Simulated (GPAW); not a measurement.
# Conductance along a series: biphenyl-4,4'-dithiol between two Pt chains

Wanted: the trend of the zero-bias conductance over a family of junctions, biphenyl-4,4'-dithiol between two Pt chains.

Calculated with GPAW 26.7.0; GPAW LCAO, PAW setups; Landauer transmission from Green's functions with principal layers (ASE), zero bias.

## 1. Starting point

The cell holds 36 atoms: 14 Pt, 2 S, 12 C and 8 H. Cell: a = 13.293 Å, b = 9.000 Å, c = 45.413 Å, α = 90.0°, β = 90.0°, γ = 90.0°. Regions: left lead, 7 atoms (7 Pt); channel, 22 atoms (2 S, 12 C and 8 H); right lead, 7 atoms (7 Pt). Vacuum lies along a and b. The structure is stacked along c, and the current runs across the ab planes.

## 2. Member of the series, box 13.3 × 9 Å, twist 0 degrees

The structure changes from member to member while basis and functional stay, so that the trend is less open to errors of the level than any single value.

File run.py:

```python
import json
import numpy as np
from ase import Atoms
from ase.transport.calculators import TransportCalculator
from gpaw import GPAW, FermiDirac
from gpaw.lcao.tools import get_lcao_hamiltonian
from scipy.linalg import eigh

# The junction with lead layers at both ends, along the third cell vector
device = Atoms(
    ['Pt', 'Pt', 'Pt', 'Pt', 'Pt', 'Pt', 'Pt', 'S', 'C', 'H', 'H', 'C', 'C', 'C', 'C', 'H', 'H', 'C', 'C', 'H', 'H', 'C', 'C', 'C', 'C', 'H', 'H', 'C', 'S', 'Pt', 'Pt', 'Pt', 'Pt', 'Pt', 'Pt', 'Pt'],
    positions=[
        [6.64665, 4.50000, 1.20000],
        [6.64665, 4.50000, 3.60000],
        [6.64665, 4.50000, 6.00000],
        [6.64665, 4.50000, 8.40000],
        [6.64665, 4.50000, 10.80000],
        [6.64665, 4.50000, 13.20000],
        [6.64665, 4.50000, 15.60000],
        [5.39704, 5.42157, 17.36400],
        [5.41056, 5.40907, 19.14218],
        [3.25661, 5.41462, 19.31550],
        [7.56642, 5.42670, 19.32311],
        [4.20601, 5.41333, 19.84605],
        [6.61445, 5.41333, 19.84775],
        [4.20562, 5.41159, 21.24545],
        [6.61154, 5.41065, 21.24743],
        [3.25111, 5.40108, 21.76846],
        [7.56436, 5.42520, 21.77355],
        [5.40785, 5.40907, 21.97069],
        [5.40691, 5.40826, 23.44256],
        [3.25000, 5.42583, 23.64148],
        [7.56324, 5.39981, 23.64308],
        [4.20358, 5.41000, 24.16595],
        [6.60948, 5.40815, 24.16769],
        [4.20187, 5.40983, 25.56537],
        [6.61028, 5.40645, 25.56737],
        [7.56161, 5.41128, 26.09330],
        [3.25174, 5.41804, 26.09453],
        [5.40533, 5.40200, 26.27112],
        [5.38875, 5.40991, 28.04933],
        [6.64665, 4.50000, 29.81350],
        [6.64665, 4.50000, 32.21350],
        [6.64665, 4.50000, 34.61350],
        [6.64665, 4.50000, 37.01350],
        [6.64665, 4.50000, 39.41350],
        [6.64665, 4.50000, 41.81350],
        [6.64665, 4.50000, 44.21350]],
    cell=[[13.2933, 0.0, 0.0], [0.0, 9.0, 0.0], [0.0, 0.0, 45.4135]],
    pbc=True)

# One principal layer of the lead: the first 5 atoms of the device
lead = Atoms(
    ['Pt', 'Pt', 'Pt', 'Pt', 'Pt'],
    positions=[
        [6.64665, 4.50000, 1.20000],
        [6.64665, 4.50000, 3.60000],
        [6.64665, 4.50000, 6.00000],
        [6.64665, 4.50000, 8.40000],
        [6.64665, 4.50000, 10.80000]],
    cell=[[13.2933, 0.0, 0.0], [0.0, 9.0, 0.0], [0.0, 0.0, 12.0]],
    pbc=True)

settings = dict(mode='lcao', basis='dzp', xc='PBE', h=0.2,
                occupations=FermiDirac(0.1), maxiter=250,
                mixer=dict(beta=0.1, nmaxold=8, weight=100.0),
                convergence=dict(density=0.0001))
energies = np.arange(-3, 3 + 1e-9, 0.075)
eta = 0.0001
n1, n2 = 1, 1
# k and -k transmit alike, so half of the mesh across the current serves
mesh = [(i, j) for i in range(n1) for j in range(n2) if (i, j) <= (-i % n1, -j % n2)]
weights = np.array([1 if (i, j) == (-i % n1, -j % n2) else 2 for i, j in mesh]) / (n1 * n2)


def ground_state(atoms, size, txt):
    atoms.calc = GPAW(kpts={'size': size, 'gamma': True}, symmetry={'tolerance': 1e-3}, txt=txt, **settings)
    atoms.get_potential_energy()
    return atoms.calc.get_fermi_level()


def blocks(atoms, fermi, points, nz, cells):
    """H - E_F S and S between cell 0 and the cells above it, at each point across the current."""
    kz = np.arange(nz) / nz
    calc = atoms.calc.fixed_density(kpts=[(*k, z) for k in points for z in kz], symmetry='off', txt=None)
    H, S = get_lcao_hamiltonian(calc)
    H = (H - fermi * S).reshape(len(H), len(points), nz, *S.shape[1:])
    S = S.reshape(H.shape[1:])
    phases = [np.exp(-2j * np.pi * kz * R) / nz for R in cells]
    return [(np.einsum('skzij,z->ksij', H, p), np.einsum('kzij,z->kij', S, p)) for p in phases]


def pair(a, b):
    return np.block([[a, b], [b.T.conj(), a]])


def count_channels(h, s, cells, nk=240):
    """Half the number of times that the lead's bands cross each energy, unfolded to its shortest repeat."""
    b = len(h) // cells
    bands = []
    for k in (np.arange(nk + 1) + 0.5) / nk:
        hk, sk = h[:b, :b].copy(), s[:b, :b].copy()
        for R in range(1, cells):
            phase, block = np.exp(2j * np.pi * k * R), slice(R * b, (R + 1) * b)
            hk += h[:b, block] * phase + (h[:b, block] * phase).T.conj()
            sk += s[:b, block] * phase + (s[:b, block] * phase).T.conj()
        w, u = eigh(sk)
        x = u[:, w > 1e-5] / w[w > 1e-5]**0.5  # drop near-dependent combinations
        bands.append(np.r_[eigh(x.T.conj() @ hk @ x, eigvals_only=True), [1e9] * (w <= 1e-5).sum()])
    below = np.array(bands)[:, :, None] < energies
    return (below[1:] != below[:-1]).sum((0, 1)) / 2


fermi_lead = ground_state(lead, (1, 1, 10), 'lead.txt')
fermi_device = ground_state(device, (1, 1, 2), 'device.txt')
T, channels, eigen, tail, misfit, shifts = [], [], [], 0.0, 0.0, []
for first in range(0, len(mesh), 85):
    points = [(i / n1, j / n2) for i, j in mesh[first:first + 85]]
    (H0k, S0k), (H1k, S1k), (H2k, _) = blocks(lead, fermi_lead, points, 5, range(3))
    [(Hk, Sk)] = blocks(device, fermi_device, points, 2, [0])
    tail = max(tail, abs(H2k).max())
    for H0, S0, H1, S1, H, S in zip(H0k, S0k, H1k, S1k, Hk, Sk):
        n = len(S0)
        # Shift the lead onto the potential of the device's first layer
        shift = ((H[:, 0, 0] - H0[:, 0, 0]) / S0[0, 0]).real.mean()
        shifts.append(shift)
        misfit = max(misfit, abs(H[:, :n, :n] - H0 - shift * S0).max())
        Tk, Ck, Ek = [], [], []
        for s in range(len(H)):
            t = s % len(H0)  # a lead without moments serves both spins
            h1, s1 = pair(H0[t] + shift * S0, H1[t] + shift * S1), pair(S0, S1)
            leads = dict(h1=h1, s1=s1, energies=energies, eta=eta, eta1=eta, eta2=eta)
            calc = TransportCalculator(h=H[s], s=S, eigenchannels=3, **leads)
            Tk.append(calc.get_transmission())
            Ek.append(np.sort(calc.eigenchannels_ne, axis=0)[::-1])
            Ck.append(count_channels(h1, s1, 10))
        T.append(Tk)
        channels.append(Ck)
        eigen.append(Ek)
T, channels = np.array(T), np.array(channels)
mean, open_channels = np.einsum('kse,k->se', T, weights), np.einsum('kse,k->se', channels, weights)

print(f'basis functions: device {len(S)}, principal layer {n}')
print(f'Fermi level: lead {fermi_lead:.4f} eV, device {fermi_device:.4f} eV; lead shifted by {np.mean(shifts):.4f} eV')
print(f'largest coupling past the next layer {tail:.2e} eV, largest misfit of the first layer {misfit:.3f} eV')
print('  E-E_F (eV)   ' + 'T (one spin)  channels')
for e, t, c in zip(energies, mean.T, open_channels.T):
    print(f'{e:10.3f}  ', *[f'{x:11.4e}' for x in t], *[f'{x:9.4f}' for x in c])

kT = 8.617333e-5 * 77
fine = np.linspace(energies[0], energies[-1], 4001)
both = np.exp(np.interp(fine, energies, np.log(np.maximum(mean.sum(0) * 2 / len(mean), 1e-30))))
fermi = lambda mu: 1 / (1 + np.exp(np.clip((fine - mu) / kT, -200, 200)))
slope = fermi(0) * (1 - fermi(0)) / kT
G = np.trapezoid(both * slope, fine) / 2
seebeck = -np.trapezoid(both * slope * fine, fine) / (2 * G * 77) * 1e6
print(f'conductance at 77 K: {G:.5g} G0 a cell; thermopower {seebeck:.4g} uV/K')
bias = [0.1, 0.2, 0.5, 1.0, 1.5, 2.0]
current = [38.74 * np.trapezoid(both * (fermi(V / 2) - fermi(-V / 2)), fine) for V in bias]
for V, I in zip(bias, current):
    print(f'current from the zero-bias T(E) at {V} V: {I:.5g} uA')
zero = abs(energies).argmin()
json.dump(dict(energies=energies.tolist(), T=mean.tolist(), channels=open_channels.tolist(), G=G, seebeck=seebeck,
               bias=bias, current=current, tail=tail, misfit=misfit, shift=np.mean(shifts), n_device=len(S), n_lead=n,
               fermi=[fermi_lead, fermi_device], energy=device.get_potential_energy(),
               moments=device.get_magnetic_moments().tolist(), mesh=mesh, weights=weights.tolist(),
               T_k=T[:, :, zero].tolist(), eigen=np.array(eigen[0]).tolist()), open('result.json', 'w'))
```

The run is started by

```console
OMP_NUM_THREADS=1 OPENBLAS_NUM_THREADS=1 python run.py
```

Output:

```text
basis functions: device 600, principal layer 135
Fermi level: lead -4.9725 eV, device -4.5906 eV; lead shifted by 0.0018 eV
largest coupling past the next layer 8.09e-06 eV, largest misfit of the first layer 0.219 eV
  E-E_F (eV)   T (one spin)  [channel counts left out]
    -3.000    1.3158e-01
    -2.925    1.7041e-01
    -2.850    2.3338e-01
    -2.775    3.3373e-01
    -2.700    4.8559e-01
    -2.625    6.8530e-01
    -2.550    8.7985e-01
    -2.475    9.8724e-01
    -2.400    9.8740e-01
    -2.325    9.2940e-01
    -2.250    8.6176e-01
    -2.175    8.0747e-01
    -2.100    7.7427e-01
    -2.025    7.6628e-01
    -1.950    7.6775e-01
    -1.875    8.0616e-01
[...]
2.475    5.0784e-02
     2.550    1.4276e-01
     2.625    7.5626e-01
     2.700    3.6578e-01
     2.775    9.0897e-02
     2.850    3.8810e-02
     2.925    2.0584e-02
     3.000    5.2099e-02
conductance at 77 K: 0.86881 G0 a cell; thermopower 4.014 uV/K
current from the zero-bias T(E) at 0.1 V: 6.6675 uA
current from the zero-bias T(E) at 0.2 V: 13.14 uA
current from the zero-bias T(E) at 0.5 V: 29.973 uA
current from the zero-bias T(E) at 1.0 V: 41.871 uA
current from the zero-bias T(E) at 1.5 V: 51.045 uA
current from the zero-bias T(E) at 2.0 V: 60.407 uA
```

The job ended after 6.1 min (1 thread of Arm Neoverse V1, shared host; peak memory 2.2 GiB).

This step gave:

* conductance: 0.8688 G₀
* thermopower: 4.014 μV/K
* largest coupling past the next principal layer: 8.09e-6 eV
* largest misfit of the first principal layer: 0.2190 eV
* shift that aligns the lead: 0.001759 eV
* basis functions of the junction: 600
* basis functions of a principal layer: 135
* transmission at the Fermi level (one spin): 0.8738

One spin. The transmission, zone mean by energy, zero at the Fermi level:

| energy (eV) | transmission, zone mean |
| --- | --- |
| -3.00 | 0.132 |
| -2.85 | 0.233 |
| -2.70 | 0.486 |
| -2.55 | 0.880 |
| -2.40 | 0.987 |
| -2.33 | 0.929 |
| -2.17 | 0.807 |
| -2.02 | 0.766 |
| -1.88 | 0.806 |
| -1.73 | 0.916 |
| -1.57 | 0.990 |
| -1.43 | 0.999 |
| -1.35 | 0.998 |
| -1.20 | 0.803 |
| -1.05 | 0.676 |
| -0.90 | 0.479 |
| -0.75 | 0.415 |
| -0.60 | 0.454 |
| -0.38 | 0.296 |
| -0.23 | 0.989 |
| -0.15 | 0.996 |
| -0.07 | 0.977 |
| 0.00 | 0.874 |
| 0.07 | 0.707 |
| 0.23 | 0.371 |
| 0.38 | 0.171 |
| 0.60 | 0.0524 |
| 0.75 | 0.00672 |
| 0.90 | 0.00391 |
| 1.05 | 0.00302 |
| 1.20 | 0.00262 |
| 1.35 | 0.00248 |
| 1.57 | 0.00260 |
| 1.73 | 0.00295 |
| 1.88 | 0.00363 |
| 2.02 | 0.00495 |
| 2.17 | 0.00781 |
| 2.33 | 0.0156 |
| 2.55 | 0.143 |
| 2.62 | 0.756 |
| 2.70 | 0.366 |
| 2.85 | 0.0388 |
| 3.00 | 0.0521 |

Not self-consistent under bias; the bias window is split evenly. Table of current through one cell, from the zero-bias transmission by bias:

| bias (V) | current through one cell, from the zero-bias transmission (μA) |
| --- | --- |
| 0.100 | 6.67 |
| 0.200 | 13.1 |
| 0.500 | 30.0 |
| 1.000 | 41.9 |
| 1.500 | 51.0 |
| 2.000 | 60.4 |

Transmission of the three most open eigenchannels against energy, zero at the Fermi level:

| energy (eV) | channel 1 | channel 2 | channel 3 |
| --- | --- | --- | --- |
| -3.00 | 0.132 | 4.8e-5 | 7.1e-7 |
| -2.77 | 0.334 | 1.6e-4 | 2.7e-6 |
| -2.55 | 0.879 | 4.1e-4 | 6.5e-6 |
| -2.40 | 0.987 | 6.6e-4 | 8.7e-6 |
| -2.17 | 0.806 | 0.00102 | 1.2e-5 |
| -1.95 | 0.767 | 0.00114 | 1.1e-6 |
| -1.73 | 0.915 | 0.00103 | 2.1e-5 |
| -1.57 | 0.989 | 7.7e-4 | 1.5e-5 |
| -1.35 | 0.998 | 4.5e-4 | 4.4e-5 |
| -1.12 | 0.787 | 4.6e-4 | 1.3e-4 |
| -0.90 | 0.478 | 8.0e-4 | 1.6e-4 |
| -0.75 | 0.414 | 5.5e-4 | 1.7e-4 |
| -0.53 | 0.431 | 3.6e-4 | 1.7e-4 |
| -0.30 | 0.578 | 2.1e-4 | 1.1e-4 |
| -0.07 | 0.977 | 1.8e-4 | 8.3e-5 |
| 0.00 | 0.874 | 1.7e-4 | 6.4e-5 |
| 0.07 | 0.707 | 1.7e-4 | 4.1e-5 |
| 0.30 | 0.252 | 1.6e-4 | 5.7e-7 |
| 0.53 | 0.0800 | 1.5e-4 | 2.8e-8 |
| 0.75 | 0.00672 | 2.7e-11 | 0 |
| 0.90 | 0.00391 | 0 | 0 |
| 1.12 | 0.00278 | 0 | 0 |
| 1.35 | 0.00248 | 0 | 0 |
| 1.57 | 0.00260 | 0 | 0 |
| 1.73 | 0.00295 | 0 | 0 |
| 1.95 | 0.00417 | 0 | 0 |
| 2.17 | 0.00781 | 0 | 0 |
| 2.40 | 0.0257 | 0 | 0 |
| 2.55 | 0.143 | 0 | 0 |
| 2.77 | 0.0909 | 0 | 0 |
| 3.00 | 0.0521 | 2.4e-12 | 0 |

Couplings past the next layer reach 8.1e-6 eV, small enough to drop; the matrix elements of the cell's first layer differ from the bulk lead's by up to 0.22 eV. That layer keeps its own values in the calculation, and only beyond it is the lead taken as perfect. The Fermi levels of lead and junction count from different zeros of potential, one for each periodic cell; with both set to zero, the small remaining shift is what aligns them. Without spin-orbit coupling, which is large for these atoms, channel counts and T are those of the scalar-relativistic bands. By hand: G = 0.8688 × 77.48 μS = 67.3 μS, a resistance of 14.9 kΩ; at 0.1 V a linear junction would pass 6.73 μA, and the integral over the bias window gives 6.67 μA. Mott's formula, S = -(π²/3)(k_B²T/e) d ln T/dE, has the prefactor 1.88 μV/K·eV at 77 K; T = 0.9768 at -0.075 eV and 0.7074 at 0.075 eV give a slope of -2.15 per eV and S = 4.05 μV/K, beside 4.01 μV/K from the thermal integral, which interpolates the same grid.

## 3. Junction, box 13.3 × 9 Å: twist = 15

The cell differs from the one that the last finished run ended in (a 13.293 → 13.344 Å, b 9.000 → 9.038 Å).

Edit run.py of step 2 so:

```diff
@@ -12,39 +12,39 @@
     positions=[
-        [6.64665, 4.50000, 1.20000],
-        [6.64665, 4.50000, 3.60000],
-        [6.64665, 4.50000, 6.00000],
-        [6.64665, 4.50000, 8.40000],
-        [6.64665, 4.50000, 10.80000],
-        [6.64665, 4.50000, 13.20000],
-        [6.64665, 4.50000, 15.60000],
-        [5.39704, 5.42157, 17.36400],
-        [5.41056, 5.40907, 19.14218],
-        [3.25661, 5.41462, 19.31550],
-        [7.56642, 5.42670, 19.32311],
-        [4.20601, 5.41333, 19.84605],
-        [6.61445, 5.41333, 19.84775],
-        [4.20562, 5.41159, 21.24545],
-        [6.61154, 5.41065, 21.24743],
-        [3.25111, 5.40108, 21.76846],
-        [7.56436, 5.42520, 21.77355],
-        [5.40785, 5.40907, 21.97069],
-        [5.40691, 5.40826, 23.44256],
-        [3.25000, 5.42583, 23.64148],
-        [7.56324, 5.39981, 23.64308],
-        [4.20358, 5.41000, 24.16595],
-        [6.60948, 5.40815, 24.16769],
-        [4.20187, 5.40983, 25.56537],
-        [6.61028, 5.40645, 25.56737],
-        [7.56161, 5.41128, 26.09330],
-        [3.25174, 5.41804, 26.09453],
-        [5.40533, 5.40200, 26.27112],
-        [5.38875, 5.40991, 28.04933],
-        [6.64665, 4.50000, 29.81350],
-        [6.64665, 4.50000, 32.21350],
-        [6.64665, 4.50000, 34.61350],
-        [6.64665, 4.50000, 37.01350],
-        [6.64665, 4.50000, 39.41350],
-        [6.64665, 4.50000, 41.81350],
-        [6.64665, 4.50000, 44.21350]],
-    cell=[[13.2933, 0.0, 0.0], [0.0, 9.0, 0.0], [0.0, 0.0, 45.4135]],
+        [6.67206, 4.51884, 1.20000],
+        [6.67206, 4.51884, 3.60000],
+        [6.67206, 4.51884, 6.00000],
+        [6.67206, 4.51884, 8.40000],
+        [6.67206, 4.51884, 10.80000],
+        [6.67206, 4.51884, 13.20000],
+        [6.67206, 4.51884, 15.60000],
+        [5.52528, 5.55644, 17.36940],
+        [5.50751, 5.50183, 19.14675],
+        [3.37046, 5.78769, 19.29116],
+        [7.64363, 5.23064, 19.35705],
+        [4.30249, 5.64904, 19.83423],
+        [6.68962, 5.33111, 19.86835],
+        [4.27864, 5.61554, 21.23304],
+        [6.66314, 5.29701, 21.26737],
+        [3.32251, 5.71922, 21.74274],
+        [7.60072, 5.17370, 21.80646],
+        [5.45787, 5.43787, 21.97410],
+        [5.43241, 5.40373, 23.44536],
+        [3.28833, 5.13843, 23.60245],
+        [7.56805, 5.66897, 23.68772],
+        [4.22703, 5.23390, 24.14501],
+        [6.61257, 5.54237, 24.19367],
+        [4.20193, 5.20192, 25.54384],
+        [6.59016, 5.50919, 25.59278],
+        [3.25000, 5.07555, 26.05442],
+        [7.52393, 5.62482, 26.13716],
+        [5.38430, 5.33346, 26.27264],
+        [5.33708, 5.29902, 28.04999],
+        [6.67206, 4.51884, 29.81963],
+        [6.67206, 4.51884, 32.21963],
+        [6.67206, 4.51884, 34.61963],
+        [6.67206, 4.51884, 37.01963],
+        [6.67206, 4.51884, 39.41963],
+        [6.67206, 4.51884, 41.81963],
+        [6.67206, 4.51884, 44.21963]],
+    cell=[[13.34413, 0.0, 0.0], [0.0, 9.03769, 0.0], [0.0, 0.0, 45.41963]],
     pbc=True)
@@ -55,8 +55,8 @@
     positions=[
-        [6.64665, 4.50000, 1.20000],
-        [6.64665, 4.50000, 3.60000],
-        [6.64665, 4.50000, 6.00000],
-        [6.64665, 4.50000, 8.40000],
-        [6.64665, 4.50000, 10.80000]],
-    cell=[[13.2933, 0.0, 0.0], [0.0, 9.0, 0.0], [0.0, 0.0, 12.0]],
+        [6.67206, 4.51884, 1.20000],
+        [6.67206, 4.51884, 3.60000],
+        [6.67206, 4.51884, 6.00000],
+        [6.67206, 4.51884, 8.40000],
+        [6.67206, 4.51884, 10.80000]],
+    cell=[[13.34413, 0.0, 0.0], [0.0, 9.03769, 0.0], [0.0, 0.0, 12.0]],
     pbc=True)
```

Output:

```text
basis functions: device 600, principal layer 135
Fermi level: lead -4.9797 eV, device -4.6011 eV; lead shifted by 0.0007 eV
largest coupling past the next layer 8.09e-06 eV, largest misfit of the first layer 0.211 eV
  E-E_F (eV)   T (one spin)  [channel counts left out]
    -3.000    1.4776e-01
    -2.925    1.8611e-01
    -2.850    2.4964e-01
    -2.775    3.5137e-01
    -2.700    5.0506e-01
    -2.625    7.0531e-01
    -2.550    8.9541e-01
    -2.475    9.9209e-01
    -2.400    9.8027e-01
    -2.325    9.1536e-01
    -2.250    8.4172e-01
    -2.175    7.8430e-01
    -2.100    7.4865e-01
    -2.025    7.3717e-01
    -1.950    7.2617e-01
    -1.875    7.7485e-01
[...]
2.475    3.4291e-02
     2.550    7.9247e-02
     2.625    3.0813e-01
     2.700    8.5493e-01
     2.775    1.6254e-01
     2.850    5.6650e-02
     2.925    2.8295e-02
     3.000    1.4874e-02
conductance at 77 K: 0.84657 G0 a cell; thermopower 4.349 uV/K
current from the zero-bias T(E) at 0.1 V: 6.4997 uA
current from the zero-bias T(E) at 0.2 V: 12.824 uA
current from the zero-bias T(E) at 0.5 V: 29.367 uA
current from the zero-bias T(E) at 1.0 V: 40.566 uA
current from the zero-bias T(E) at 1.5 V: 49.279 uA
current from the zero-bias T(E) at 2.0 V: 58.167 uA
```

It took 6.7 min on 1 thread; peak memory 2.2 GiB.

Numbers from this step:

```yaml
conductance: 0.8466 G₀
thermopower: 4.349 μV/K
largest_misfit_of_the_first_principal_layer: 0.2112 eV
shift_that_aligns_the_lead: 7.34e-4 eV
transmission_at_the_fermi_level_one_spin: 0.8514
```

One spin. Transmission, zone mean against energy, zero at the Fermi level:

| energy (eV) | transmission, zone mean |
| --- | --- |
| -3.00 | 0.148 |
| -2.77 | 0.351 |
| -2.55 | 0.895 |
| -2.48 | 0.992 |
| -2.40 | 0.980 |
| -2.17 | 0.784 |
| -1.95 | 0.726 |
| -1.73 | 0.888 |
| -1.57 | 0.979 |
| -1.43 | 0.996 |
| -1.35 | 0.994 |
| -1.12 | 0.758 |
| -0.90 | 0.455 |
| -0.75 | 0.395 |
| -0.53 | 0.411 |
| -0.30 | 0.531 |
| -0.15 | 0.997 |
| -0.07 | 0.965 |
| 0.00 | 0.851 |
| 0.07 | 0.680 |
| 0.30 | 0.237 |
| 0.53 | 0.0754 |
| 0.75 | 0.00605 |
| 0.90 | 0.00353 |
| 1.12 | 0.00250 |
| 1.35 | 0.00222 |
| 1.57 | 0.00231 |
| 1.73 | 0.00260 |
| 1.95 | 0.00362 |
| 2.17 | 0.00651 |
| 2.40 | 0.0191 |
| 2.55 | 0.0792 |
| 2.70 | 0.855 |
| 2.77 | 0.163 |
| 3.00 | 0.0149 |

Not self-consistent under bias; the bias window is split evenly. The current through one cell, from the zero-bias transmission by bias:

| bias (V) | current through one cell, from the zero-bias transmission (μA) |
| --- | --- |
| 0.100 | 6.50 |
| 0.200 | 12.8 |
| 0.500 | 29.4 |
| 1.000 | 40.6 |
| 1.500 | 49.3 |
| 2.000 | 58.2 |

Table of transmission of the three most open eigenchannels by energy, zero at the Fermi level:

| energy (eV) | channel 1 | channel 2 | channel 3 |
| --- | --- | --- | --- |
| -3.0000 | 0.148 | 2.8e-5 | 1.3e-5 |
| -2.7750 | 0.351 | 9.0e-5 | 1.7e-7 |
| -2.4750 | 0.992 | 3.8e-4 | 4.4e-6 |
| -2.2500 | 0.841 | 7.1e-4 | 7.5e-6 |
| -2.0250 | 0.736 | 9.6e-4 | 1.3e-5 |
| -1.7250 | 0.887 | 8.5e-4 | 1.2e-5 |
| -1.5000 | 0.991 | 6.2e-4 | 2.3e-5 |
| -1.2750 | 0.965 | 2.3e-4 | 3.8e-5 |
| -0.9750 | 0.524 | 6.1e-4 | 1.3e-4 |
| -0.7500 | 0.394 | 4.3e-4 | 1.4e-4 |
| -0.5250 | 0.410 | 2.9e-4 | 1.5e-4 |
| -0.2250 | 0.994 | 1.9e-4 | 6.9e-5 |
| 0.0000 | 0.851 | 1.5e-4 | 5.2e-5 |
| 0.2250 | 0.349 | 1.4e-4 | 7.8e-6 |
| 0.5250 | 0.0753 | 1.2e-4 | 2.3e-8 |
| 0.7500 | 0.00605 | 2.1e-11 | 0 |
| 0.9750 | 0.00304 | 0 | 0 |
| 1.2750 | 0.00226 | 0 | 0 |
| 1.5000 | 0.00224 | 0 | 0 |
| 1.7250 | 0.00260 | 0 | 0 |
| 2.0250 | 0.00425 | 0 | 0 |
| 2.2500 | 0.00864 | 0 | 0 |
| 2.4750 | 0.0343 | 0 | 0 |
| 2.7750 | 0.163 | 0 | 0 |
| 3.0000 | 0.0149 | 0 | 0 |

The conductance, 0.847 G₀, lies 2.6 % below that of the member before.

(Continued in part 2 of 4.)

[Logs are printed without paths, hosts, clocks, repeated set-up lines and the standing remarks that a program may print on its own settings, such as how far it seeks lower states.]

[Hosts, paths, dates, database ids (printed as entryN), source tags and the programs' standing remarks are cut or masked in the printed files.]
